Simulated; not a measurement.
# Photoemission of amorphous ZrO2, part 2 of 6

How wide do site differences make the core lines of amorphous ZrO2?

DFT, r2SCAN, plane-wave PAW, default files, scalar-relativistic.

So far: Set-up; Relaxation.

### 3. Dynamics at 3500 K

A short run with the thermostat set to 3500 K, starting from rest and too brief to equilibrate, lets the random network rearrange; the cutoff and mesh are cut down, since only a plausible structure is wanted. It starts from the last accepted geometry of the run before, which hadn't met its force target.

The input, input.yaml:

```yaml
crystal:
  lattice:
    - [7.327931251, 0.0, 0.0]
    - [0.0, 7.327931251, 0.0]
    - [0.0, 0.0, 7.327931251]
  atoms:
    - { symbol: Zr, position: [0.93798069, 0.57775733, 0.96218152] }
    - { symbol: Zr, position: [0.43758585, 0.95412494, 0.47282731] }
    - { symbol: Zr, position: [0.44738111, 0.65467003, 0.93690972] }
    - { symbol: Zr, position: [0.2490995, 0.28984524, 0.76409437] }
    - { symbol: Zr, position: [0.89527941, 0.28936721, 0.53531629] }
    - { symbol: Zr, position: [-0.00956095, 0.81804561, 0.53746574] }
    - { symbol: Zr, position: [0.65339218, 0.35417267, 0.20917391] }
    - { symbol: Zr, position: [0.57575458, 0.583235, 0.52667033] }
    - { symbol: Zr, position: [0.20560714, 0.47779133, 0.28302094] }
    - { symbol: Zr, position: [0.48646253, 0.05721219, 0.00913423] }
    - { symbol: O, position: [0.18627454, 0.14675984, 1.05853572] }
    - { symbol: O, position: [-0.00869563, 0.35103973, 0.80113552] }
    - { symbol: O, position: [0.85459071, 0.57364867, 0.55782169] }
    - { symbol: O, position: [-0.156481, 0.03403785, 0.5472348] }
    - { symbol: O, position: [0.67651917, 0.58971732, 1.05967069] }
    - { symbol: O, position: [0.19554032, 0.97810006, 0.60671312] }
    - { symbol: O, position: [0.18346215, 0.30574373, 0.49602963] }
    - { symbol: O, position: [0.61787329, -0.19682417, 0.37972259] }
    - { symbol: O, position: [0.7623277, 0.17534717, 0.03134009] }
    - { symbol: O, position: [0.98452602, 0.85623483, 0.24764302] }
    - { symbol: O, position: [0.54128592, 0.78771959, 0.71906543] }
    - { symbol: O, position: [0.06891208, 0.69149816, 0.19546594] }
    - { symbol: O, position: [0.7396868, 0.02587497, 0.90979115] }
    - { symbol: O, position: [0.49263986, 0.44231597, 0.75472337] }
    - { symbol: O, position: [0.4267495, 1.09536917, 0.75171338] }
    - { symbol: O, position: [0.31628122, 0.31426209, 0.06226778] }
    - { symbol: O, position: [0.38900324, 0.83779266, 1.13191441] }
    - { symbol: O, position: [0.92672321, 0.37987024, 0.25472537] }
    - { symbol: O, position: [1.04895662, 0.74248158, 0.80352023] }
    - { symbol: O, position: [0.29126679, 0.67910995, 0.46522653] }
kpoints:
  mp_grid: { grid: [1, 1, 1] }
scf:
  occupations: { method: fermi_dirac, width: 0.1 }
  n_extra_bands: 21
hamiltonian:
  xc: r2scan
  pseudopotentials: { kind: paw }
output:
  forces: true
basis:
  ecutwfc: 320
md:
  timestep: 1.5
  n_steps: 150
  ensemble: nvt_langevin
  temperature: 3500
  seed: 0
```

Launch:

```console
$ dft run input.yaml --threads 8 --pin off --max-ram 40960MiB --backend cuda --events-out ev --progress --plain --runs-dir out
```

Numbers of over 12 decimals in the logs are rounded to 6 here.

Log:

```text
Warning: md: disabling space-group detection — thermal motion breaks the input geometry's symmetry, so no spatial operation reduces the k-mesh or symmetrises the density; time reversal is kept, so that k and −k are solved as one point where they differ and the mesh holds both, and exact exchange and, on two spinor components, a DFT+U term hold to it where the run has them: on two components no moment then forms, and  [...]
[...]
Crystal: 30 atoms, lattice volume = 393.499 Å³
Basis set: ecut = 320 eV, 5137 PW (Γ), exchange–correlation on 180×180×180 points (64 copies of the dense FFT grid, shifted against one another)
Bands: 141, of which v1, the nominal top of the filled ones, is band 120 counted from 1 (119 counted from 0)
Symmetry: 1 space group operations
k-points: 1
[...]
SCF iter   1: F=—  HF=-53338.053963 eV  |F-HF|=—  |Δ(HF+E_count)|=         —  Δρ=1.87e-2  dr2=1.41e0  dr2_τ=2.07e0  ethr=1.77e-3  ⟨swp⟩=6.0  Hψ=503  notcnv=0
[...]
SCF iter   2: F=—  HF=-53338.909083 eV  |F-HF|=—  |Δ(HF+E_count)|=   8.55e-1  Δρ=1.75e-2  dr2=1.35e0  dr2_τ=1.51e-1  ethr=5.86e-4  ⟨swp⟩=3.0  Hψ=292  notcnv=0  defer=3
[...]
SCF iter  17: F=-53338.640109 eV  HF=-53338.640109 eV  |F-HF|=7.11e-9  |Δ(HF+E_count)|=   1.51e-9  Δρ=2.10e-6  dr2=2.27e-8  dr2_τ=9.68e-10  ethr=1.25e-11  ⟨swp⟩=4.0  Hψ=405  notcnv=0
SCF 1 converged in 17 iterations: F = -53338.640109 eV  dr2 = 2.27e-8
[...]
md step     0: t =     0.00 fs  T =     0.0 K  F+E_penalty+E_count = -53338.64010865 eV  E_kin = 0.000000 eV  (17 SCF iters)
[...]
SCF 2 converged in 10 iterations: F = -53338.655125 eV  dr2 = 2.34e-8
md step     1: t =     1.50 fs  T =   112.8 K  F+E_penalty+E_count = -53338.65512539 eV  E_kin = 0.437467 eV  (10 SCF iters)
[...]
SCF 4 converged in 12 iterations: F = -53338.768167 eV  dr2 = 2.39e-8
[...]
md step     4: t =     6.00 fs  T =   433.1 K  F+E_penalty+E_count = -53338.83182666 eV  E_kin = 1.679335 eV  (13 SCF iters)
[... from here on, the SCF cycles and remarks between the steps are left out ...]
md step     7: t =    10.50 fs  T =   861.6 K  F+E_penalty+E_count = -53339.08817660 eV  E_kin = 3.341146 eV  (11 SCF iters)
md step    10: t =    15.00 fs  T =  1294.2 K  F+E_penalty+E_count = -53339.27923948 eV  E_kin = 5.018661 eV  (14 SCF iters)
md step    13: t =    19.50 fs  T =  1507.7 K  F+E_penalty+E_count = -53339.28973762 eV  E_kin = 5.846649 eV  (9 SCF iters)
md step    16: t =    24.00 fs  T =  1830.3 K  F+E_penalty+E_count = -53339.66834962 eV  E_kin = 7.097576 eV  (10 SCF iters)
md step    19: t =    28.50 fs  T =  2127.9 K  F+E_penalty+E_count = -53340.22578933 eV  E_kin = 8.251653 eV  (9 SCF iters)
md step    22: t =    33.00 fs  T =  2161.7 K  F+E_penalty+E_count = -53340.41411867 eV  E_kin = 8.382571 eV  (9 SCF iters)
md step    24: t =    36.00 fs  T =  2075.7 K  F+E_penalty+E_count = -53340.44247444 eV  E_kin = 8.049188 eV  (9 SCF iters)
md step    25: t =    37.50 fs  T =  2090.0 K  F+E_penalty+E_count = -53340.55020666 eV  E_kin = 8.104506 eV  (9 SCF iters)
md step    26: t =    39.00 fs  T =  2130.9 K  F+E_penalty+E_count = -53340.73727341 eV  E_kin = 8.263105 eV  (10 SCF iters)
md step    27: t =    40.50 fs  T =  2177.9 K  F+E_penalty+E_count = -53340.98255535 eV  E_kin = 8.445544 eV  (11 SCF iters)
md step    28: t =    42.00 fs  T =  2282.1 K  F+E_penalty+E_count = -53341.23970986 eV  E_kin = 8.849420 eV  (10 SCF iters)
md step    29: t =    43.50 fs  T =  2504.1 K  F+E_penalty+E_count = -53341.45721489 eV  E_kin = 9.710269 eV  (11 SCF iters)
md step    30: t =    45.00 fs  T =  2537.7 K  F+E_penalty+E_count = -53341.57882373 eV  E_kin = 9.840623 eV  (14 SCF iters)
md step    31: t =    46.50 fs  T =  2693.0 K  F+E_penalty+E_count = -53341.54287361 eV  E_kin = 10.443081 eV  (11 SCF iters)
md step    32: t =    48.00 fs  T =  2563.8 K  F+E_penalty+E_count = -53341.26281815 eV  E_kin = 9.941940 eV  (11 SCF iters)
md step    33: t =    49.50 fs  T =  2388.6 K  F+E_penalty+E_count = -53340.81782257 eV  E_kin = 9.262457 eV  (11 SCF iters)
md step    34: t =    51.00 fs  T =  2269.5 K  F+E_penalty+E_count = -53340.32779399 eV  E_kin = 8.800553 eV  (11 SCF iters)
md step    35: t =    52.50 fs  T =  2223.6 K  F+E_penalty+E_count = -53339.87188985 eV  E_kin = 8.622803 eV  (10 SCF iters)
md step    36: t =    54.00 fs  T =  2264.1 K  F+E_penalty+E_count = -53339.55900191 eV  E_kin = 8.779598 eV  (10 SCF iters)
md step    37: t =    55.50 fs  T =  2192.4 K  F+E_penalty+E_count = -53339.39264229 eV  E_kin = 8.501868 eV  (10 SCF iters)
md step    38: t =    57.00 fs  T =  2111.4 K  F+E_penalty+E_count = -53339.26346726 eV  E_kin = 8.187752 eV  (11 SCF iters)
md step    39: t =    58.50 fs  T =  2074.2 K  F+E_penalty+E_count = -53339.16196875 eV  E_kin = 8.043242 eV  (10 SCF iters)
md step    40: t =    60.00 fs  T =  2286.1 K  F+E_penalty+E_count = -53339.12526216 eV  E_kin = 8.865050 eV  (12 SCF iters)
md step    41: t =    61.50 fs  T =  2509.6 K  F+E_penalty+E_count = -53339.10163492 eV  E_kin = 9.731818 eV  (10 SCF iters)
[...]
SCF iter   1: F=—  HF=-53338.989350 eV  |F-HF|=—  |Δ(HF+E_count)|=         —  Δρ=8.87e-4  dr2=1.76e-3  dr2_τ=1.59e-2  ethr=1.39e-5  ⟨swp⟩=4.0  Hψ=399  notcnv=0  defer=2
[...]
SCF iter  10: F=-53338.991165 eV  HF=-53338.991165 eV  |F-HF|=8.88e-9  |Δ(HF+E_count)|=   3.54e-9  Δρ=1.83e-6  dr2=1.70e-8  dr2_τ=1.08e-9  ethr=1.25e-11  ⟨swp⟩=4.0  Hψ=398  notcnv=0
SCF 43 converged in 10 iterations: F = -53338.991165 eV  dr2 = 1.70e-8
md step    42: t =    63.00 fs  T =  2426.8 K  F+E_penalty+E_count = -53338.99116468 eV  E_kin = 9.410805 eV  (10 SCF iters)
[...]
SCF iter   1: F=—  HF=-53338.790715 eV  |F-HF|=—  |Δ(HF+E_count)|=         —  Δρ=1.05e-3  dr2=4.45e-3  dr2_τ=1.60e-2  ethr=7.35e-6  ⟨swp⟩=4.0  Hψ=410  notcnv=0  defer=2
[...]
SCF iter   2: F=—  HF=-53338.792218 eV  |F-HF|=—  |Δ(HF+E_count)|=   1.50e-3  Δρ=4.52e-4  dr2=1.06e-3  dr2_τ=9.39e-5  ethr=1.85e-6  ⟨swp⟩=2.0  Hψ=243  notcnv=0  defer=2
[...]
SCF iter   5: F=—  HF=-53338.792098 eV  |F-HF|=—  |Δ(HF+E_count)|=   5.14e-4  Δρ=7.45e-5  dr2=3.94e-5  dr2_τ=1.22e-6  ethr=6.09e-8  ⟨swp⟩=2.0  Hψ=201  notcnv=0  defer=2
[...]
SCF iter   8: F=—  HF=-53338.792647 eV  |F-HF|=—  |Δ(HF+E_count)|=   1.05e-8  Δρ=1.21e-5  dr2=6.89e-7  dr2_τ=4.30e-8  ethr=9.25e-10  ⟨swp⟩=2.0  Hψ=222  notcnv=0  defer=2
[...]
SCF iter  10: F=—  HF=-53338.792647 eV
```

Run time: 40 s. Hardware: 1 × NVIDIA GB200 with 8 threads of Arm Neoverse V2, shared host; peak memory 1 GiB; 61 s of CPU time.

Reading the cycles: dr2 is the Hartree energy of the density residual (eV), the measure of convergence; HF is the Harris–Foulkes estimate of the energy, which meets the free energy F at convergence.

The trajectory, sampled:

| time (fs) | T (K) | potential (meV/atom) |
| --- | --- | --- |
| 0.0 | 0 | 0.0 |
| 15.0 | 1294 | -21.3 |
| 30.0 | 2104 | -56.2 |
| 45.0 | 2538 | -98.0 |
| 60.0 | 2286 | -16.2 |
| 75.0 | 2618 | 27.8 |
| 90.0 | 3572 | -58.1 |
| 105.0 | 3880 | -113.9 |
| 120.0 | 4123 | -71.2 |
| 135.0 | 3857 | -122.2 |
| 150.0 | 3814 | -65.8 |
| 165.0 | 4464 | -177.5 |
| 180.0 | 4220 | -143.7 |
| 195.0 | 4419 | -158.9 |
| 210.0 | 4218 | -178.7 |
| 225.0 | 3251 | -130.8 |

Mean square displacement at the end: Zr 0.77 Å², O 1.7 Å².

Positions (Å) and forces (eV/Å) at 225.0 fs:

```xyz
30
Lattice="7.328 0.000 0.000 0.000 7.328 0.000 0.000 0.000 7.328" Properties=species:S:1:pos:R:3:forces:R:3 pbc="T T T"
Zr    7.344    5.882    6.426    0.311   -1.749    0.235
Zr    3.827    7.615    3.353    0.153   -0.219    2.228
Zr    3.519    4.596    7.023    0.084   -0.028    1.204
Zr    1.795    2.385    5.421    5.590   -3.204    3.614
Zr    6.670    2.539    4.029   -1.758   -0.005    0.755
Zr   -0.100    6.545    2.600   -5.199    9.814    4.074
Zr    6.238    2.856    0.133   -4.730    2.982    1.866
Zr    4.363    4.667    3.667   -0.943   -0.244   -3.836
Zr    1.688    2.919    1.722    0.675   -0.542    0.794
Zr    3.653    0.605    0.088   -1.135   -0.184   -1.921
O     1.855    1.542    7.511    0.626   -0.356    1.900
O    -0.077    2.387    6.026    1.632   -4.765   -4.589
O     6.551    4.280    5.286   -2.465    2.341   -2.148
O    -1.273    0.740    3.420   -2.838    2.873    2.099
O     5.631    4.927    7.409   -1.197   -0.866   -0.149
O     1.989    8.466    2.985    0.302    0.337   -1.391
O     1.233    3.211    3.903   -0.449    2.110   -4.334
O     4.987   -1.176    2.449    0.974   -0.133    0.688
O     6.829    1.049    0.488   -1.102   -4.055    1.526
O     8.045    5.268    2.043    5.214  -10.665   -4.072
O     2.909    5.920    3.888    1.102   -1.117    0.491
O     1.466    3.870   -0.692    1.380    3.226    2.556
O     5.822   -0.333    7.636    1.247    1.094   -1.100
O     3.887    3.485    5.065   -1.836    0.843   -1.595
O     3.479    7.865    5.425    0.082    0.072   -0.561
O     4.056    2.504   -0.490    2.658   -1.163    4.078
O     2.246    6.138    7.727    2.256    0.519   -2.216
O     6.661    2.867    2.107    1.459    2.007   -1.321
O     7.706    6.561    4.747   -0.036    0.678   -0.794
O     3.704    3.795    1.586   -2.054    0.399    1.918
```

From the last frames. Pair distribution g(r) against r; read off at these points:

| r (Å) | O–O | O–Zr | Zr–Zr |
| --- | --- | --- | --- |
| 0.03 | 0 | 0 | 0 |
| 0.22 | 0 | 0 | 0 |
| 0.35 | 0 | 0 | 0 |
| 0.55 | 0 | 0 | 0 |
| 0.74 | 0 | 0 | 0 |
| 0.93 | 0 | 0 | 0 |
| 1.06 | 0 | 0 | 0 |
| 1.25 | 0 | 0 | 0 |
| 1.44 | 0.293 | 0 | 0 |
| 1.64 | 0.114 | 0.228 | 0 |
| 1.76 | 0 | 0.393 | 0 |
| 1.96 | 0.239 | 3.99 | 0 |
| 2.15 | 0.397 | 3.18 | 0 |
| 2.28 | 0.530 | 2.12 | 0 |
| 2.47 | 1.50 | 0.501 | 0 |
| 2.66 | 1.98 | 0.862 | 0 |
| 2.79 | 1.61 | 0.392 | 0.471 |
| 2.85 | 1.01 | 0.562 | 0.750 |
| 2.92 | 1.54 | 0.466 | 0.717 |
| 2.98 | 0.858 | 0.378 | 0.412 |
| 3.17 | 1.06 | 0.636 | 1.94 |
| 3.37 | 0.916 | 0.700 | 2.05 |
| 3.49 | 1.57 | 0.975 | 1.30 |
| 3.69 | 1.01 | 1.03 | 1.80 |
| 3.88 | 0.730 | 1.07 | 1.05 |
| 4.07 | 0.773 | 0.957 | 1.77 |
| 4.20 | 1.07 | 1.26 | 1.59 |
| 4.39 | 1.12 | 1.19 | 0.886 |
| 4.58 | 1.10 | 1.23 | 1.05 |
| 4.78 | 1.00 | 1.02 | 1.18 |
| 4.91 | 0.825 | 0.913 | 1.17 |
| 5.10 | 1.14 | 0.951 | 0.658 |

Beyond half the shortest lattice vector, 3.7 Å, g(r) counts periodic images.

Numbers from this step:

```
free energy             : -53342.5638 eV
energy at zero smearing : -53342.4588 eV
smearing term TS        : 0.2102 eV
Fermi energy            : 11.29 eV
gap by band count       : 0.3002 eV
symmetry operations     : 1
```

(Part 2 of 6 ends here.)

[Logs are printed without paths, hosts, clocks, repeated set-up lines and the standing remarks that a program may print on its own settings, such as how far it seeks lower states.]

[Hosts, paths, dates, database ids (printed as entryN), source tags and the programs' standing remarks are cut or masked in the printed files.]

[Maps of the electrostatic potential energy from the program leave out the sawtooth potential of an applied field or a dipole correction, so their vacuum need not be flat; work functions include it.]
